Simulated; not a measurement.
# Fluorite-type ZrO2, displaced supercell (96 atoms): a short ab initio trajectory, part 2 of 3

How do the atoms of fluorite-type ZrO2, displaced supercell (96 atoms) move, and what local order do they keep?

Kohn-Sham DFT, PBEsol, PAW (set soft_2), plane waves.

The cell: 32 Zr and 64 O. Only the Γ point is sampled, in a cell whose shortest periodic width is 10 Å.

So far. Step 2 (Single point at the start): The r.m.s. force component of 1.9 eV/Å sets the starting point.

### Step 3. Dynamics started at 900 K

A Nosé–Hoover thermostat steers the temperature while disturbing the dynamics little. The time step is 1.0 fs.

Contents of input.yaml:

```yaml
crystal:
  lattice:
    - [10.14, 0.0, 0.0]
    - [0.0, 10.14, 0.0]
    - [0.0, 0.0, 10.14]
  atoms:
    [... the 96 atom lines of step 2 ...]
kpoints:
  mp_grid: { grid: [1, 1, 1] }
hamiltonian:
  xc: pbesol
scf:
  occupations: { method: fermi_dirac, width: 0.078 }
output:
  forces: true
md:
  timestep: 1.0
  n_steps: 190
  ensemble: nvt_nose_hoover
  temperature: 900
  initial_velocities: maxwell_boltzmann
  seed: 3685
```

On the command line:

```console
dft run input.yaml --threads 4 --pin off --max-ram 8192MiB --backend cpu --events-out ev --progress --plain --runs-dir out
```

Numbers of over 12 decimals in the logs are rounded to 6 here.

The program printed:

```text
Warning: md: disabling space-group detection — thermal motion breaks the input geometry's symmetry, so no spatial operation reduces the k-mesh or symmetrises the density; time reversal is kept, so that k and −k are solved as one point where they differ and the mesh holds both, and exact exchange and, on two spinor components, a DFT+U term hold to it where the run has them: [...]
[...]
Crystal: 96 atoms, lattice volume = 1042.591 Å³
Basis set: ecut = 420 eV, 20341 PW (Γ), exchange–correlation on 144×144×144 points (8 copies of the dense FFT grid, shifted against one another)
Bands: 480, of which v1, the nominal top of the filled ones, is band 384 counted from 1 (383 counted from 0)
Symmetry: 1 space group operations
k-points: 1
[...]
SCF iter   1: F=—  HF=-168159.792668 eV  |F-HF|=—  |Δ(HF+E_count)|=         —  Δρ=1.40e-2  dr2=1.63e0  ethr=1.77e-3  ⟨swp⟩=5.0  Hψ=1773  notcnv=0  defer=30
[...]
SCF iter  10: F=-168159.373715 eV  HF=-168159.373715 eV  |F-HF|=2.36e-9  |Δ(HF+E_count)|=   1.18e-8  Δρ=1.62e-6  dr2=2.21e-8  ethr=1.25e-11  ⟨swp⟩=4.0  Hψ=1315  notcnv=0
SCF 1 converged in 10 iterations: F = -168159.373715 eV  dr2 = 2.21e-8
[...]
md step     0: t =     0.00 fs  T =   900.0 K  F+E_penalty+E_count = -168159.37371465 eV  E_kin = 11.051730 eV  conserved = -168148.32198474 eV  (10 SCF iters)
[... from here on, the SCF cycles and remarks between the steps are left out ...]
md step     1: t =     1.00 fs  T =   885.9 K  F+E_penalty+E_count = -168159.19973532 eV  E_kin = 10.878805 eV  conserved = -168148.32093486 eV  (8 SCF iters)
md step     2: t =     2.00 fs  T =   892.8 K  F+E_penalty+E_count = -168159.28393108 eV  E_kin = 10.962934 eV  conserved = -168148.32103377 eV  (8 SCF iters)
md step     3: t =     3.00 fs  T =   920.4 K  F+E_penalty+E_count = -168159.62474057 eV  E_kin = 11.302444 eV  conserved = -168148.32237664 eV  (8 SCF iters)
md step     4: t =     4.00 fs  T =   967.1 K  F+E_penalty+E_count = -168160.20078618 eV  E_kin = 11.875955 eV  conserved = -168148.32489849 eV  (8 SCF iters)
md step     5: t =     5.00 fs  T =  1029.6 K  F+E_penalty+E_count = -168160.97193897 eV  E_kin = 12.643432 eV  conserved = -168148.32837060 eV  (4 SCF iters)
md step     6: t =     6.00 fs  T =  1103.4 K  F+E_penalty+E_count = -168161.88289922 eV  E_kin = 13.549728 eV  conserved = -168148.33243293 eV  (3 SCF iters)
md step     7: t =     7.00 fs  T =  1183.3 K  F+E_penalty+E_count = -168162.86877641 eV  E_kin = 14.530096 eV  conserved = -168148.33665816 eV  (3 SCF iters)
md step     8: t =     8.00 fs  T =  1263.6 K  F+E_penalty+E_count = -168163.86170050 eV  E_kin = 15.516724 eV  conserved = -168148.34063069 eV  (3 SCF iters)
md step     9: t =     9.00 fs  T =  1339.2 K  F+E_penalty+E_count = -168164.79734813 eV  E_kin = 16.445234 eV  conserved = -168148.34400495 eV  (3 SCF iters)
md step    10: t =    10.00 fs  T =  1405.6 K  F+E_penalty+E_count = -168165.62044724 eV  E_kin = 17.260185 eV  conserved = -168148.34653829 eV  (8 SCF iters)
md step    11: t =    11.00 fs  T =  1459.2 K  F+E_penalty+E_count = -168166.28868493 eV  E_kin = 17.919021 eV  conserved = -168148.34810552 eV  (4 SCF iters)
md step    12: t =    12.00 fs  T =  1497.9 K  F+E_penalty+E_count = -168166.77484021 eV  E_kin = 18.394248 eV  conserved = -168148.34868968 eV  (4 SCF iters)
md step    13: t =    13.00 fs  T =  1520.7 K  F+E_penalty+E_count = -168167.06726014 eV  E_kin = 18.673974 eV  conserved = -168148.34835933 eV  (3 SCF iters)
md step    14: t =    14.00 fs  T =  1527.8 K  F+E_penalty+E_count = -168167.16895083 eV  E_kin = 18.761037 eV  conserved = -168148.34724564 eV  (3 SCF iters)
md step    15: t =    15.00 fs  T =  1520.5 K  F+E_penalty+E_count = -168167.09559811 eV  E_kin = 18.671041 eV  conserved = -168148.34552699 eV  (4 SCF iters)
md step    16: t =    16.00 fs  T =  1500.8 K  F+E_penalty+E_count = -168166.87282417 eV  E_kin = 18.429608 eV  conserved = -168148.34341157 eV  (3 SCF iters)
md step    17: t =    17.00 fs  T =  1471.5 K  F+E_penalty+E_count = -168166.53297589 eV  E_kin = 18.069162 eV  conserved = -168148.34111447 eV  (4 SCF iters)
md step    18: t =    18.00 fs  T =  1435.3 K  F+E_penalty+E_count = -168166.11174311 eV  E_kin = 17.625519 eV  conserved = -168148.33884146 eV  (3 SCF iters)
md step    19: t =    19.00 fs  T =  1395.4 K  F+E_penalty+E_count = -168165.64492497 eV  E_kin = 17.134641 eV  conserved = -168148.33676618 eV  (3 SCF iters)
md step    20: t =    20.00 fs  T =  1354.3 K  F+E_penalty+E_count = -168165.16565118 eV  E_kin = 16.629847 eV  conserved = -168148.33501076 eV  (8 SCF iters)
md step    21: t =    21.00 fs  T =  1314.3 K  F+E_penalty+E_count = -168164.70231519 eV  E_kin = 16.139718 eV  conserved = -168148.33364532 eV  (4 SCF iters)
md step    22: t =    22.00 fs  T =  1277.5 K  F+E_penalty+E_count = -168164.27735441 eV  E_kin = 15.686869 eV  conserved = -168148.33269004 eV  (4 SCF iters)
md step    23: t =    23.00 fs  T =  1244.9 K  F+E_penalty+E_count = -168163.90686097 eV  E_kin = 15.287548 eV  conserved = -168148.33211947 eV  (3 SCF iters)
[...]
md step   183: t =   183.00 fs  T =  1009.1 K  F+E_penalty+E_count = -168167.41393535 eV  E_kin = 12.391637 eV  conserved = -168148.34205543 eV  (3 SCF iters)
md step   184: t =   184.00 fs  T =  1012.7 K  F+E_penalty+E_count = -168167.49072885 eV  E_kin = 12.435423 eV  conserved = -168148.34201438 eV  (3 SCF iters)
md step   185: t =   185.00 fs  T =  1016.4 K  F+E_penalty+E_count = -168167.56952608 eV  E_kin = 12.481077 eV  conserved = -168148.34202558 eV  (3 SCF iters)
md step   186: t =   186.00 fs  T =  1020.3 K  F+E_penalty+E_count = -168167.65051038 eV  E_kin = 12.528750 eV  conserved = -168148.34210518 eV  (3 SCF iters)
md step   187: t =   187.00 fs  T =  1024.3 K  F+E_penalty+E_count = -168167.73288465 eV  E_kin = 12.577626 eV  conserved = -168148.34225493 eV  (3 SCF iters)
md step   188: t =   188.00 fs  T =  1028.2 K  F+E_penalty+E_count = -168167.81479741 eV  E_kin = 12.625845 eV  conserved = -168148.34246855 eV  (3 SCF iters)
md step   189: t =   189.00 fs  T =  1031.8 K  F+E_penalty+E_count = -168167.89345972 eV  E_kin = 12.670630 eV  conserved = -168148.34272918 eV  (3 SCF iters)
md step   190: t =   190.00 fs  T =  1034.9 K  F+E_penalty+E_count = -168167.96541528 eV  E_kin = 12.708553 eV  conserved = -168148.34300828 eV  (7 SCF iters)
SCF converged after 7 iterations
Free energy (F): -168167.965415 eV
[...]
Internal energy: -168167.965415 eV  (E = F + TS)
E sigma→0 (E₀):  -168167.965415 eV
Fermi energy:    13.806700 eV
[...]
--- Forces (eV/Å), atoms counted from 1 ---
  atom   1  Zr     1.92175731    -0.79308931     0.15809669
  atom   2  O      0.58180694    -0.43048720    -1.05567098
  atom   3  O      1.21126779    -0.18597095    -1.22318676
  atom   4  Zr     0.74262711     0.61213137     0.28289720
  atom   5  O     -0.92649215    -0.37082513     0.75718315
  atom   6  O     -1.13188295    -0.52996742    -1.34345889
  atom   7  Zr     0.47074135    -2.04654002     0.25733143
  atom   8  O     -2.33180778     0.28581777    -0.52789163
  atom   9  O      0.69109567     0.95446760     0.19436276
  atom  10  Zr     0.20105378    -1.18894482    -2.29971037
  atom  11  O     -1.47501059    -0.19765085    -0.65869716
  atom  12  O      0.56677972     0.20261240     2.38921409
  atom  13  Zr     0.25564669    -0.78087118    -0.22434685
  atom  14  O     -0.64247259     1.10456879     1.07731540
[...]
atom  95  O     -0.72262484     0.95113785     0.70835519
  atom  96  O     -0.65663233    -0.33761123    -0.53025292
  max |Σ_I F_I| component: 1.91e-4 eV/Å
--- MD trajectory: 190 steps, t = 0.0 → 190.0 fs ---
  final state: T = 1034.9 K   F+E_penalty+E_count = -168167.96541528 eV   E_kin = 12.708553 eV
  conserved energy: peak-to-peak 2.775e-2 eV (2.891e-4 eV/atom) over 190.0 fs
```

Wall time 29 min (4 threads of Arm Neoverse V2, shared host); peak memory 1.8 GiB.

The program notes that it switched symmetry off.

Rows from the run:

| time (fs) | T (K) | potential (meV/atom) | conserved (meV/atom) |
| --- | --- | --- | --- |
| 0.0 | 900 | 0.0 | 0.00 |
| 13.0 | 1521 | -80.1 | -0.27 |
| 25.0 | 1196 | -41.6 | -0.10 |
| 38.0 | 1188 | -45.5 | -0.16 |
| 51.0 | 1208 | -54.2 | -0.19 |
| 63.0 | 1197 | -59.0 | -0.16 |
| 76.0 | 1286 | -77.6 | -0.19 |
| 89.0 | 1129 | -63.7 | -0.17 |
| 101.0 | 1209 | -78.7 | -0.21 |
| 114.0 | 1132 | -74.0 | -0.17 |
| 127.0 | 1160 | -82.4 | -0.22 |
| 139.0 | 1074 | -75.9 | -0.18 |
| 152.0 | 1087 | -82.5 | -0.20 |
| 165.0 | 1051 | -82.8 | -0.22 |
| 177.0 | 988 | -79.0 | -0.20 |
| 190.0 | 1035 | -89.5 | -0.22 |

Mean square displacement from the first frame to the last: Zr 0.057 Å², O 0.15 Å².

The mean square displacement by time lag:

| time lag (fs) | O (Å²) | Zr (Å²) |
| --- | --- | --- |
| 1.0 | 1.9e-4 | 2.7e-5 |
| 4.0 | 0.00309 | 4.3e-4 |
| 8.0 | 0.0120 | 0.00168 |
| 12.0 | 0.0254 | 0.00371 |
| 20.0 | 0.0584 | 0.00968 |
| 24.0 | 0.0740 | 0.0134 |
| 28.0 | 0.0871 | 0.0174 |
| 32.0 | 0.0970 | 0.0216 |
| 36.0 | 0.104 | 0.0258 |
| 40.0 | 0.108 | 0.0301 |
| 44.0 | 0.110 | 0.0342 |
| 51.0 | 0.112 | 0.0410 |
| 55.0 | 0.114 | 0.0446 |
| 59.0 | 0.118 | 0.0479 |
| 63.0 | 0.122 | 0.0509 |
| 67.0 | 0.127 | 0.0535 |
| 71.0 | 0.133 | 0.0559 |
| 75.0 | 0.138 | 0.0579 |
| 83.0 | 0.146 | 0.0612 |
| 87.0 | 0.148 | 0.0624 |
| 91.0 | 0.149 | 0.0633 |
| 95.0 | 0.149 | 0.0641 |

Over the second half of 190 fs the temperature averages 1096 K, falling from about 1181 to 1006 K (means over the first and last quarter of that half). The conserved energy stays within 0.29 meV/atom, peak to peak. From first frame to last O has the largest mean square displacement, 0.15 Å² at the end; the farthest move is 0.68 Å. The mean temperature of 1096 K lies well off the 900 K of the input, so the thermostat hasn't yet brought the run to equilibrium. The run spans 0.19 ps, too short for its means to be equilibrium values.

### Step 4. Local order late in the run

The g(r) is a mean over the second half; what follows it is taken at the last frame.

Bonds before and after, by the cutoffs listed below:

| pair | bonds before | bonds after | mean before (Å) | mean after (Å) | spread before (Å) | spread after (Å) |
| --- | --- | --- | --- | --- | --- | --- |
| O-Zr | 256 | 256 | 2.203 | 2.218 | 0.123 | 0.207 |

Density 6.28 g/cm³, 10.86 Å³ an atom.

Mean of 13 frames. g(r), total and by pair (bins of 0.2 Å):

| r (Å) | total | O-O | O-Zr | Zr-Zr |
| --- | --- | --- | --- | --- |
| 1.80 | 0.09 | 0.00 | 0.19 | 0.00 |
| 2.00 | 1.77 | 0.00 | 3.99 | 0.00 |
| 2.20 | 1.94 | 0.14 | 4.21 | 0.00 |
| 2.40 | 1.52 | 1.79 | 1.65 | 0.00 |
| 2.60 | 1.57 | 2.99 | 0.54 | 0.00 |
| 2.80 | 0.56 | 1.07 | 0.18 | 0.00 |
| 3.00 | 0.23 | 0.47 | 0.04 | 0.00 |
| 3.20 | 0.42 | 0.93 | 0.00 | 0.04 |
| 3.40 | 0.92 | 1.33 | 0.02 | 2.90 |
| 3.60 | 1.48 | 1.34 | 0.17 | 7.35 |
| 3.80 | 1.00 | 1.08 | 0.72 | 1.82 |
| 4.00 | 1.24 | 0.83 | 1.97 | 0.01 |
| 4.20 | 1.81 | 0.96 | 3.11 | 0.00 |
| 4.40 | 1.44 | 1.06 | 2.19 | 0.00 |
| 4.60 | 0.53 | 0.60 | 0.60 | 0.00 |
| 4.80 | 0.22 | 0.37 | 0.06 | 0.26 |
| 5.00 | 0.60 | 0.88 | 0.09 | 1.55 |
| 5.20 | 0.88 | 1.00 | 0.70 | 1.14 |
| 5.40 | 1.21 | 0.98 | 1.71 | 0.08 |
| 5.60 | 1.33 | 1.34 | 1.64 | 0.00 |
| 5.80 | 0.95 | 1.41 | 0.72 | 0.04 |
| 6.00 | 0.96 | 1.52 | 0.27 | 1.46 |
| 6.20 | 1.42 | 1.55 | 0.45 | 4.79 |
| 6.40 | 1.19 | 1.02 | 1.23 | 1.71 |
| 6.60 | 0.94 | 0.41 | 1.69 | 0.07 |
| 6.80 | 0.61 | 0.27 | 1.10 | 0.03 |
| 7.00 | 0.57 | 0.55 | 0.52 | 0.86 |
| 7.20 | 1.00 | 0.99 | 0.84 | 1.68 |

Bonds by pair of elements; cutoffs follow the first minimum of g(r), held within bounds set by covalent radii, and pairs that aren't listed don't count as bonded:

| pair A-B | cutoff (Å) | bonds | mean length (Å) | spread (Å) | shortest (Å) | B about A | A about B |
| --- | --- | --- | --- | --- | --- | --- | --- |
| O-Zr | 3.21 | 256 | 2.22 | 0.207 | 1.89 | 4 | 8 |

How many atoms have how many bonded neighbours:

| element | mean | 4 | 8 |
| --- | --- | --- | --- |
| O | 4 | 64 | 0 |
| Zr | 8 | 0 | 32 |

Bond angles, per cent of each kind in bins of 5°:

| angle (°) | O-Zr-O | Zr-O-Zr |
| --- | --- | --- |
| 55–60 | 0.6 | 0.0 |
| 60–65 | 5.5 | 0.0 |
| 65–70 | 12.5 | 0.0 |
| 70–75 | 14.8 | 0.0 |
| 75–80 | 7.5 | 0.0 |
| 80–85 | 1.9 | 0.0 |
| 85–90 | 1.2 | 0.3 |
| 90–95 | 2.8 | 3.6 |
| 95–100 | 3.5 | 13.0 |
| 100–105 | 6.6 | 22.9 |
| 105–110 | 8.8 | 16.9 |
| 110–115 | 7.1 | 17.4 |
| 115–120 | 6.4 | 13.5 |
| 120–125 | 3.9 | 7.8 |
| 125–130 | 2.1 | 3.4 |
| 130–135 | 0.4 | 1.0 |
| 135–140 | 0.1 | 0.0 |
| 140–145 | 0.0 | 0.0 |
| 145–150 | 0.0 | 0.0 |
| 150–155 | 0.1 | 0.0 |
| 155–160 | 2.6 | 0.0 |
| 160–165 | 2.9 | 0.0 |
| 165–170 | 3.5 | 0.0 |
| 170–175 | 3.4 | 0.0 |
| 175–180 | 1.9 | 0.0 |

Bond angles (no mean is given where the spread exceeds 20°):

| angle | count | mean (°) | spread (°) |
| --- | --- | --- | --- |
| O-Zr-O | 896 | - | - |
| Zr-O-Zr | 384 | 109 | 8.9 |

For some of the pairs, g(r) has its first main peak near 2.57 Å (O-O), 2.09 Å (O-Zr) and 3.58 Å (Zr-Zr). By these cutoffs all O atoms have 4 and all Zr atoms have 8 bonded neighbours.

(Part 2 of 3 ends here.)

[Logs are printed without paths, hosts, clocks, repeated set-up lines and the standing remarks that a program may print on its own settings, such as how far it seeks lower states.]

[Hosts, paths, dates, database ids (printed as entryN), source tags and the programs' standing remarks are cut or masked in the printed files.]
